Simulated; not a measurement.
# Ni wire along [100], 5 atoms a period: bands by functional and under strain

What gap, if any, does the Ni wire along [100], 5 atoms a period have, and how does it change with the functional and under strain?

Program: an electronic-structure code. Level of theory: DFT PBE, plane waves, PAW; relaxation of a wire's period, in the first sound run; inputs show where later runs differ. Results are calculated unless marked as measured.

## 1. Set-up

The cell holds 5 atoms: 5 Ni. Its edges and angles: a = 10.320 Å, b = 10.320 Å, c = 3.520 Å, α = 90.0°, β = 90.0°, γ = 90.0°. Vacuum lies along a and b. The structure's axis is c.

## 2. The relaxed wire

Band widths follow the bond lengths, so the wire is relaxed first. The atoms and the third cell vector are free; the box across stays fixed as vacuum. Moments are seeded so that a magnetic state can form if it lies lower. A Fermi-Dirac smearing is set since the result may be a metal. The pressure printed is a third of the stress's trace over the whole box, vacuum included; only the stress along the axis is relaxed.

Contents of input.yaml:

```yaml
crystal:
  lattice:
    - [10.32, 0.0, 0.0]
    - [0.0, 10.32, 0.0]
    - [0.0, 0.0, 3.52]
  atoms:
    - { symbol: Ni, position: [0.5, 0.5, 0.0], spin: 0.8 }
    - { symbol: Ni, position: [0.329457364, 0.5, 0.5], spin: 0.8 }
    - { symbol: Ni, position: [0.5, 0.329457364, 0.5], spin: 0.8 }
    - { symbol: Ni, position: [0.5, 0.670542636, 0.5], spin: 0.8 }
    - { symbol: Ni, position: [0.670542636, 0.5, 0.5], spin: 0.8 }
magnetization:
  spin_polarized: true
kpoints:
  mp_grid: { grid: [1, 1, 23] }
scf:
  occupations: { method: fermi_dirac, width: 0.05 }
hamiltonian:
  xc: pbe
relax:
  cell: { fix: [a, b, alpha, beta, gamma] }
  max_steps: 60
```

The run is started by

```sh
$ dft run input.yaml --threads 8 --pin off --max-ram 16384MiB --backend cpu --events-out ev --progress --plain --runs-dir out
```

Numbers of over 12 decimals in the logs are rounded to 6 here.

Log:

```text
Engine: dft, x86_64-unknown-linux-gnu
Pseudopotentials: kind: paw
Pseudopotential: Ni, paw, valence charge 18, recommended cutoff 420 eV (normal), Ni.paw
Functional definition: PBE
  parameter kappa = 0.804
  parameter beta = 0.066725
  exchange = pbe_x(kappa = kappa, mu = beta*pi^2/3)
  correlation = pbe_c(beta = beta)
Crystal: 5 atoms, lattice volume = 374.888 Å³
Basis set: ecut = 420 eV, 7255 PW (Γ), exchange–correlation on 144×144×48 points (8 copies of the dense FFT grid, shifted against one another)
Bands: 57, of which v1, the nominal top of the filled ones, is band 45 counted from 1 (44 counted from 0)
Symmetry: 16 space group operations
Space group: P4/mmm (ITA 123), of the structure as read, at distance tolerance 7.2e-5 Å
Magnetic group: BNS 123.339 (UNI 999), of the structure as read, at distance tolerance 7.2e-5 Å
k-points: 12 of 23
Non-local potential: Ni, projectors of the file, l = 0: 3, l = 1: 2, l = 2: 3, l = 3: 1
PAW form: soft (Blöchl's): semilocal exchange-correlation on the pseudo side does not see the compensation charge
PAW one-centre angular grid: Ni, 590 points (default); XC on 64 Gauss nodes
Initial density: superposition of atomic densities (neutral atoms: chi_scale 0, normalization atom)
Starting moments: Σ|m| = 4 μB on 5 of 5 sites
Initial wavefunctions: pseudopotential atomic-orbital guess
Functional: x = pbe(κ = 0.804, μ = 0.219515), c = pbe(β = 0.066725)
SCF iter   1: F=—  HF=-29184.179029 eV  |F-HF|=—  |Δ(HF+E_count)|=         —  Δρ=3.45e-2 (↑3.45e-2 ↓2.32e-2)  dr2=1.47e1  dr2_m=7.00e-1  M=4.661 μB ∫|m|=4.780 μB  β_m=0.30  ethr=3.10e-3  ⟨swp⟩=8.6  Hψ=6149  notcnv=0  defer=14
Mixer restart at iter 1: flushing history
preconditioner: auto → LDOS  [metal: Δε(μ)=0.013 eV  Ē_g=4.727 eV  σ=0.050 eV  W_gap=0.07  n_scr=54 (ndim 8)  ℏωp=13.6 eV  f_vac=0.667  D(μ)=13.45/eV (n_scr^D=106)]
spin=Collinear: LDOS preconditioning applied to the charge; magnetization (m = ρ↑ − ρ↓) channel mixes plain (no charge-response kernel on spin).
SCF iter   2: F=—  HF=-29185.368159 eV  |F-HF|=—  |Δ(HF+E_count)|=    1.19e0  Δρ=2.20e-2 (↑2.20e-2 ↓1.39e-2)  dr2=4.28e0  dr2_m=4.92e-1  M=4.880 μB ∫|m|=5.045 μB  β_m=0.48  ethr=3.10e-3  ⟨swp⟩=3.0  Hψ=2419  notcnv=0  defer=89
SCF iter   3: F=—  HF=-29189.049917 eV  |F-HF|=—  |Δ(HF+E_count)|=    3.68e0  Δρ=6.04e-3 (↑4.70e-3 ↓6.04e-3)  dr2=1.10e-1  dr2_m=6.89e-2  M=4.994 μB ∫|m|=5.290 μB  β_m=0.63  ethr=3.10e-3  ⟨swp⟩=3.2  Hψ=2315  notcnv=0  defer=91
SCF iter   4: F=—  HF=-29189.676903 eV  |F-HF|=—  |Δ(HF+E_count)|=         —  Δρ=4.03e-3 (↑2.60e-3 ↓4.03e-3)  dr2=1.25e-1  dr2_m=4.36e-3  M=4.861 μB ∫|m|=5.221 μB  β_m=0.63  ethr=1.22e-4  ⟨swp⟩=3.1  Hψ=2490  notcnv=0  defer=66
SCF iter   5: F=—  HF=-29189.809734 eV  |F-HF|=—  |Δ(HF+E_count)|=   1.33e-1  Δρ=1.88e-3 (↑1.88e-3 ↓1.10e-3)  dr2=1.02e-2  dr2_m=5.81e-3  M=4.828 μB ∫|m|=5.224 μB  β_m=0.67  ethr=1.22e-4  ⟨swp⟩=2.8  Hψ=2437  notcnv=0  defer=66
SCF iter   6: F=—  HF=-29189.809433 eV  |F-HF|=—  |Δ(HF+E_count)|=   3.02e-4  Δρ=1.91e-3 (↑7.89e-4 ↓1.91e-3)  dr2=1.14e-2  dr2_m=3.12e-3  M=4.800 μB ∫|m|=5.197 μB  β_m=0.73  ethr=1.13e-5  ⟨swp⟩=2.0  Hψ=2758  notcnv=0  defer=66
SCF iter   7: F=—  HF=-29189.811303 eV  |F-HF|=—  |Δ(HF+E_count)|=   1.87e-3  Δρ=2.86e-4 (↑1.94e-4 ↓2.86e-4)  dr2=5.40e-4  dr2_m=7.97e-5  M=4.802 μB ∫|m|=5.203 μB  β_m=0.68  ethr=1.13e-5  ⟨swp⟩=2.0  Hψ=2251  notcnv=0  defer=66
SCF iter   8: F=—  HF=-29189.811452 eV  |F-HF|=—  |Δ(HF+E_count)|=   1.50e-4  Δρ=1.99e-4 (↑8.04e-5 ↓1.99e-4)  dr2=1.54e-4  dr2_m=4.40e-5  M=4.800 μB ∫|m|=5.202 μB  β_m=0.76  ethr=5.99e-7  ⟨swp⟩=1.8  Hψ=1717  notcnv=0  defer=66
SCF iter   9: F=—  HF=-29189.811465 eV  |F-HF|=—  |Δ(HF+E_count)|=   1.29e-5  Δρ=9.63e-5 (↑3.79e-5 ↓9.63e-5)  dr2=1.92e-5  dr2_m=1.34e-5  M=4.799 μB ∫|m|=5.201 μB  β_m=0.88  ethr=1.71e-7  ⟨swp⟩=2.0  Hψ=1949  notcnv=0  defer=66
SCF iter  10: F=—  HF=-29189.811473 eV  |F-HF|=—  |Δ(HF+E_count)|=   8.00e-6  Δρ=1.69e-5 (↑1.21e-5 ↓1.69e-5)  dr2=1.01e-6  dr2_m=4.19e-7  M=4.799 μB ∫|m|=5.201 μB  β_m=0.92  ethr=2.13e-8  ⟨swp⟩=2.0  Hψ=1992  notcnv=0  defer=66
SCF iter  11: F=—  HF=-29189.811473 eV  |F-HF|=—  |Δ(HF+E_count)|=   3.04e-7  Δρ=7.09e-6 (↑3.95e-6 ↓7.09e-6)  dr2=1.12e-7  dr2_m=6.69e-8  M=4.799 μB ∫|m|=5.202 μB  β_m=0.92  ethr=1.13e-9  ⟨swp⟩=2.1  Hψ=2229  notcnv=0  defer=66
SCF iter  12: F=—  HF=-29189.811473 eV  |F-HF|=—  |Δ(HF+E_count)|=   8.29e-8  Δρ=2.43e-6 (↑1.27e-6 ↓2.43e-6)  dr2=1.49e-8  dr2_m=7.28e-9  M=4.799 μB ∫|m|=5.202 μB  β_m=0.96  ethr=1.24e-10  ⟨swp⟩=2.0  Hψ=1978  notcnv=0  defer=66
SCF iter  13: F=-29189.811473 eV  HF=-29189.811473 eV  |F-HF|=9.78e-9  |Δ(HF+E_count)|=   1.87e-9  Δρ=1.36e-6 (↑3.75e-7 ↓1.36e-6)  dr2=9.94e-9  dr2_m=9.24e-10  M=4.799 μB ∫|m|=5.201 μB  ethr=1.66e-11  ⟨swp⟩=2.0  Hψ=4152  notcnv=0
SCF 1 converged in 13 iterations: F = -29189.811473 eV  dr2 = 9.94e-9
  greatest PAW one-centre occupation: 1.002 electrons in one spin orbital (limit 2), on the Ni atom at site 3 (counted from 0), in its partial waves of l = 1
relax step   1: F+E_penalty+E_count = -29189.81147302 eV  Δ(F+E_penalty+E_count) = +0.000e0 eV  max|allowed force component| = 1.619e0 eV/Å  Δτ_max = 0.0000 Å  P = -2.715 GPa  Ω = 374.888 Å³  fix = [a, b, alpha, beta, gamma]  reactions: a -2.377, b -2.377 GPa  (13 SCF iters, dr2 threshold 1.00e-7 eV, accepted)
Crystal: 5 atoms, lattice volume = 359.948 Å³
Basis set: ecut = 420 eV, 7047 PW (Γ), exchange–correlation on 144×144×48 points (8 copies of the dense FFT grid, shifted against one another)
Initial density: handed on by an earlier stage of this run
Starting moments: Σ|m| = 4 μB on 5 of 5 sites; this step starts from the density that it was given
Initial wavefunctions: those handed on with the density
iter 1 solved again at ethr=2.80e-4 eV; its pass at ethr=3.10e-3 eV (dr2=2.52e-1 eV) is discarded
SCF iter   1: F=—  HF=-29190.373165 eV  |F-HF|=—  |Δ(HF+E_count)|=         —  Δρ=7.76e-3 (↑4.98e-3 ↓7.76e-3)  dr2=2.55e-1  dr2_m=5.68e-2  M=4.793 μB ∫|m|=5.154 μB  β_m=0.30  ethr=2.80e-4  ⟨swp⟩=1.5  Hψ=7358  notcnv=0
preconditioner: auto → LDOS  [metal: Δε(μ)=0.007 eV  Ē_g=4.676 eV  σ=0.050 eV  W_gap=0.03  n_scr=54 (ndim 8)  ℏωp=13.8 eV  f_vac=0.702  D(μ)=8.52/eV (n_scr^D=54)]
spin=Collinear: LDOS preconditioning applied to the charge; magnetization (m = ρ↑ − ρ↓) channel mixes plain (no charge-response kernel on spin).
SCF iter   2: F=—  HF=-29190.344794 eV  |F-HF|=—  |Δ(HF+E_count)|=   2.84e-2  Δρ=4.93e-3 (↑2.93e-3 ↓4.93e-3)  dr2=2.85e-2  dr2_m=2.75e-2  M=4.774 μB ∫|m|=5.139 μB  β_m=0.38  ethr=2.80e-4  ⟨swp⟩=3.0  Hψ=2397  notcnv=0
[...]
relax step  10: F+E_penalty+E_count = -29191.40060556 eV  Δ(F+E_penalty+E_count) = -2.126e-3 eV  max|allowed force component| = 2.775e-3 eV/Å  Δτ_max = 0.0075 Å  P = -0.008 GPa  Ω = 254.961 Å³  energy of the carried Pulay correction = +9.354e-3 eV  fix = [a, b, alpha, beta, gamma]  reactions: a -0.001, b -0.001 GPa  (9 SCF iters, dr2 threshold 4.69e-7 eV, accepted)
Basis set: ecut = 420 eV, 4933 PW (Γ), exchange–correlation on 144×144×36 points (8 copies of the dense FFT grid, shifted against one another)
Initial wavefunctions: pseudopotential atomic-orbital guess (no wavefunctions were taken with the density)
iter 1 solved again at ethr=4.87e-6 eV; its pass at ethr=3.10e-3 eV (dr2=4.38e-3 eV) is discarded
SCF iter   1: F=—  HF=-29191.391969 eV  |F-HF|=—  |Δ(HF+E_count)|=         —  Δρ=6.42e-4 (↑2.10e-4 ↓6.42e-4)  dr2=1.38e-3  dr2_m=1.35e-4  M=4.184 μB ∫|m|=4.528 μB  β_m=0.65  ethr=4.87e-6  ⟨swp⟩=3.0  Hψ=9173  notcnv=0
preconditioner: auto → LDOS  [metal: Δε(μ)=0.015 eV  Ē_g=5.533 eV  σ=0.050 eV  W_gap=0.08  n_scr=20 (ndim 8)  ℏωp=16.4 eV  f_vac=0.655  D(μ)=12.78/eV (n_scr^D=110)]
spin=Collinear: LDOS preconditioning applied to the charge; magnetization (m = ρ↑ − ρ↓) channel mixes plain (no charge-response kernel on spin).
SCF iter   2: F=—  HF=-29191.391966 eV  |F-HF|=—  |Δ(HF+E_count)|=   2.72e-6  Δρ=2.31e-4 (↑2.31e-4 ↓2.15e-4)  dr2=5.64e-4  dr2_m=5.63e-7  M=4.177 μB ∫|m|=4.521 μB  β_m=0.58  ethr=1.54e-6  ⟨swp⟩=1.9  Hψ=1539  notcnv=0
SCF iter   3: F=—  HF=-29191.391927 eV  |F-HF|=—  |Δ(HF+E_count)|=   3.90e-5  Δρ=1.53e-4 (↑1.06e-4 ↓1.53e-4)  dr2=2.38e-5  dr2_m=3.09e-5  M=4.169 μB ∫|m|=4.513 μB  β_m=0.73  ethr=6.27e-7  ⟨swp⟩=1.0  Hψ=1369  notcnv=0
SCF iter   4: F=—  HF=-29191.392022 eV  |F-HF|=—  |Δ(HF+E_count)|=   9.49e-5  Δρ=1.47e-4 (↑1.47e-4 ↓7.43e-5)  dr2=9.21e-5  dr2_m=3.62e-6  M=4.169 μB ∫|m|=4.513 μB  β_m=0.73  ethr=2.65e-8  ⟨swp⟩=2.5  Hψ=2742  notcnv=0
SCF iter   5: F=—  HF=-29191.392007 eV  |F-HF|=—  |Δ(HF+E_count)|=   1.49e-5  Δρ=2.68e-5 (↑2.22e-5 ↓2.68e-5)  dr2=1.23e-5  dr2_m=8.75e-7  M=4.166 μB ∫|m|=4.510 μB  β_m=0.56  ethr=2.65e-8  ⟨swp⟩=2.0  Hψ=2136  notcnv=0
SCF iter   6: F=—  HF=-29191.392006 eV  |F-HF|=—  |Δ(HF+E_count)|=   1.19e-6  Δρ=1.30e-5 (↑1.18e-5 ↓1.30e-5)  dr2=4.44e-7  dr2_m=2.05e-7  M=4.165 μB ∫|m|=4.509 μB  β_m=0.61  ethr=1.37e-8  ⟨swp⟩=2.0  Hψ=1816  notcnv=0
SCF iter   7: F=—  HF=-29191.392006 eV  |F-HF|=—  |Δ(HF+E_count)|=   2.37e-8  Δρ=6.22e-6 (↑6.22e-6 ↓5.33e-6)  dr2=1.93e-7  dr2_m=1.32e-8  M=4.165 μB ∫|m|=4.509 μB  β_m=0.57  ethr=4.93e-10  ⟨swp⟩=2.0  Hψ=2078  notcnv=0
SCF iter   8: F=—  HF=-29191.392006 eV  |F-HF|=—  |Δ(HF+E_count)|=   1.13e-7  Δρ=2.64e-6 (↑2.64e-6 ↓2.59e-6)  dr2=4.27e-8  dr2_m=6.30e-9  M=4.165 μB ∫|m|=4.509 μB  β_m=0.54  ethr=2.14e-10  ⟨swp⟩=2.0  Hψ=1910  notcnv=0
SCF iter   9: F=—  HF=-29191.392006 eV  |F-HF|=—  |Δ(HF+E_count)|=   6.00e-8  Δρ=1.40e-6 (↑3.67e-7 ↓1.40e-6)  dr2=2.36e-9  dr2_m=1.53e-9  M=4.165 μB ∫|m|=4.509 μB  β_m=0.66  ethr=4.74e-11  ⟨swp⟩=1.9  Hψ=1774  notcnv=0
SCF iter  10: F=—  HF=-29191.392006 eV  |F-HF|=—  |Δ(HF+E_count)|=   2.33e-7  Δρ=5.19e-7 (↑3.57e-7 ↓5.19e-7)  dr2=1.18e-9  dr2_m=2.33e-10  M=4.165 μB ∫|m|=4.509 μB  β_m=0.72  ethr=2.62e-12  ⟨swp⟩=3.4  Hψ=2707  notcnv=0
SCF iter  11: F=—  HF=-29191.392006 eV  |F-HF|=—  |Δ(HF+E_count)|=   1.62e-9  Δρ=1.76e-7 (↑7.46e-8 ↓1.76e-7)  dr2=5.79e-11  dr2_m=2.76e-11  M=4.165 μB ∫|m|=4.509 μB  β_m=0.79  ethr=1.32e-12  ⟨swp⟩=2.4  Hψ=1990  notcnv=0
SCF iter  12: F=—  HF=-29191.392006 eV  |F-HF|=—  |Δ(HF+E_count)|=  6.18e-11  Δρ=1.09e-7 (↑1.09e-7 ↓7.28e-8)  dr2=2.67e-11  dr2_m=1.15e-11  M=4.165 μB ∫|m|=4.509 μB  β_m=0.87  ethr=1.00e-12  ⟨swp⟩=1.4  Hψ=1407  notcnv=0
SCF iter  13: F=—  HF=-29191.392006 eV  |F-HF|=—  |Δ(HF+E_count)|=  2.55e-11  Δρ=5.88e-8 (↑5.46e-8 ↓5.88e-8)  dr2=7.21e-12  dr2_m=4.25e-12  M=4.165 μB ∫|m|=4.509 μB  β_m=0.93  ethr=1.00e-12  ⟨swp⟩=1.1  Hψ=1370  notcnv=0
SCF iter  14: F=-29191.392006 eV  HF=-29191.392006 eV  |F-HF|=7.28e-12  |Δ(HF+E_count)|=  1.46e-11  Δρ=3.58e-8 (↑3.58e-8 ↓1.81e-8)  dr2=2.36e-12  dr2_m=9.46e-13  M=4.165 μB ∫|m|=4.509 μB  ethr=1.00e-12  ⟨swp⟩=3.0  Hψ=4651  notcnv=0
SCF 11 converged in 14 iterations: F = -29191.392006 eV  dr2 = 2.36e-12
relax step  11: F+E_penalty+E_count = -29191.39200617 eV  Δ(F+E_penalty+E_count) = +8.599e-3 eV  max|allowed force component| = 1.759e-3 eV/Å  Δτ_max = 0.0000 Å  P = -0.007 GPa  Ω = 254.961 Å³  fix = [a, b, alpha, beta, gamma]  reactions: a +0.001, b +0.001 GPa  stress off target by 2.31e-2 GPa on what of the cell is left free  SCF on the basis re-selected at this cell (its energy is not comparable with the rows above)  (14 SCF iters)
basis re-selected at this cell: Δ(F+E_penalty+E_count) = +8.599e-3 eV, ΔP = +0.000 GPa vs the last step (what re-selecting the basis moved, of the pressure what is left beyond the Pulay correction that the steps carried, after the strain that the cell walked since its last selection, with what the two solves' SCF thresholds leave and, on support functions, any second-order correction that the steps lacked; it is no measure of the basis error at this ecutwfc). The dense FFT grid was sized anew with the basis: this SCF ran on 72×72×18 points, the steps before it on 72×72×24, so part of this shift can come from that change (see relax.cell in the input reference). [rest of the remark cut]
SCF converged after 14 iterations
Magnetization: 4.1652 μB (47.0826 up, 42.9174 down)
Absolute magnetization: 4.5110 μB (∫|ρ↑−ρ↓|, with the PAW one-centre terms)
Spin contamination: 0.0540 ħ² per cell (⟨S²⟩ above its minimum at these occupations)
Per-site moments (μB) at R_I (Å): [(0.687878, 0.956537), (0.867357, 0.956537), (0.867357, 0.956537), (0.867357, 0.956537), (0.867357, 0.956537)]
Free energy (F): -29191.392006 eV
Harris-Foulkes:  -29191.392006 eV  (|F-HF|=7.28e-12)
Internal energy: -29191.288903 eV  (E = F + TS)
E sigma→0 (E₀):  -29191.340455 eV
Entropy (-TS):   -0.103103 eV (-20.621 meV/atom)
Fermi energy:    0.546534 eV
--- Per-component energies (eV) ---
  E_band       = -2971.980300
  E_kinetic    = 1409.344156
  E_local      = -60501.085348  (includes V_loc(G=0)·N_el)
  E_nonlocal   = 3207.500635
  E_hartree    = 28056.675772
  E_xc         = -413.083729
  E_vxc        = -531.560627  (∫ρ·V_xc dr)
  E_paw        = -8172.442373  (= ΣΔE_a)
  E_vpaw       = -2669.533241  (= ΣTr[D̂ρ^β])
  E_aug_tail   = 0.002518  (compensation charges beyond the density's cutoff)
  E_ewald      = 7221.799467
  E_smearing   = -0.103103  (= −TS)
  E_closure    = 0.000000  (closes the sum)
  Σ components = -29191.392006   (vs F -29191.392006, Δ=0.00e0)
--- Forces (eV/Å), atoms counted from 1 ---
  atom   1  Ni     0.00000000     0.00000000     0.00000000
  atom   2  Ni     0.00175886     0.00000000     0.00000000
  atom   3  Ni     0.00000000     0.00175886     0.00000000
  atom   4  Ni     0.00000000    -0.00175886     0.00000000
  atom   5  Ni    -0.00175886    -0.00000000     0.00000000
  max |Σ_I F_I| component: 2.17e-19 eV/Å
--- Stress (GPa, compression-positive) ---
        0.001014       0.000000       0.000000
        0.000000       0.001014       0.000000
        0.000000       0.000000      -0.023125
  P = ⅓ Tr σ = -0.0070 GPa (-0.070 kbar)
--- Relaxed structure (10 steps of the walk, 10 accepted, 1 SCFs on fresh bases) ---
  F+E_penalty+E_count = -29191.39200617 eV   max|allowed force component| = 1.759e-3 eV/Å   (the final SCF, on the basis selected at the relaxed cell)
  cell:  # Å, volume = 254.9607 Å³
    - [10.32, 0.0, 0.0]
    - [0.0, 10.32, 0.0]
    - [0.0, 0.0, 2.393943]
  atoms:
    - { symbol: Ni, position: [0.5, 0.5, 0.0] }
    - { symbol: Ni, position: [0.307552, 0.5, 0.5] }
    - { symbol: Ni, position: [0.5, 0.307552, 0.5] }
    - { symbol: Ni, position: [0.5, 0.692448, 0.5] }
    - { symbol: Ni, position: [0.692448, 0.5, 0.5] }
```

Run time: 22 s. Hardware: 8 threads of AMD EPYC 9R45, shared host; peak memory 1.4 GiB; 2.5 min of CPU time.

The steps of the relaxation:

```tsv
step	energy less that of the first step (eV)	largest force component (eV/Å)	pressure (GPa)	volume (Å³)
1	0.0000	1.6195	-2.72	374.89
2	-0.5834	0.7992	-1.51	359.95
3	-0.7757	0.4950	0.48	341.81
4	-0.8294	0.2267	0.08	336.97
5	-0.9421	0.0894	-0.10	318.66
6	-1.0681	0.1891	-0.04	300.38
7	-1.2659	0.3893	0.13	282.33
8	-1.5089	0.4050	0.50	264.00
9	-1.5870	0.0867	-0.26	255.57
10	-1.5891	0.0028	-0.01	254.96
11*	-1.5805	0.0018	-0.01	254.96
```

Relaxation steps marked * repeat the geometry before them on a plane-wave basis chosen anew for their cell, so energy and pressure can jump there.

The run keeps the 16 symmetry operations that it works with, so distortions that break them were not tested.

```tsv
cell as run	before	after	change
c (Å)	3.520	2.394	-32.0 %
```

The atoms that moved most (Å, along periodic axes as changes of fractional coordinates times the final cell, across vacuum about the mean position):

```tsv
atom	dx	dy	dz	length
Ni4	0.000	0.226	0.000	0.226
Ni5	0.226	0.000	0.000	0.226
Ni3	0.000	-0.226	0.000	0.226
Ni2	-0.226	0.000	0.000	0.226
```

Numbers from this step:

```
energy at zero smearing    : -29191.3405 eV
total moment               : 4.165 μB
absolute moment            : 4.511 μB
cell length along the wire : 2.394 Å
```

Site moment by atom:

```tsv
atom	site moment (μB)
Ni1	0.688
Ni2	0.867
Ni3	0.867
Ni4	0.867
Ni5	0.867
```

The cell's length comes to 2.394 Å with an absolute moment of 4.51 μB a cell. That is -32 % against the start, more than a small adjustment. 5 contacts a cell pass between under 1.1 and over 1.27 times the sum of covalent radii, so the wire has rearranged from the shape that names it.

[end of part 1 of 3]

[Logs are printed without paths, hosts, clocks, repeated set-up lines and the standing remarks that a program may print on its own settings, such as how far it seeks lower states.]

[Hosts, paths, dates, database ids (printed as entryN), source tags and the programs' standing remarks are cut or masked in the printed files.]
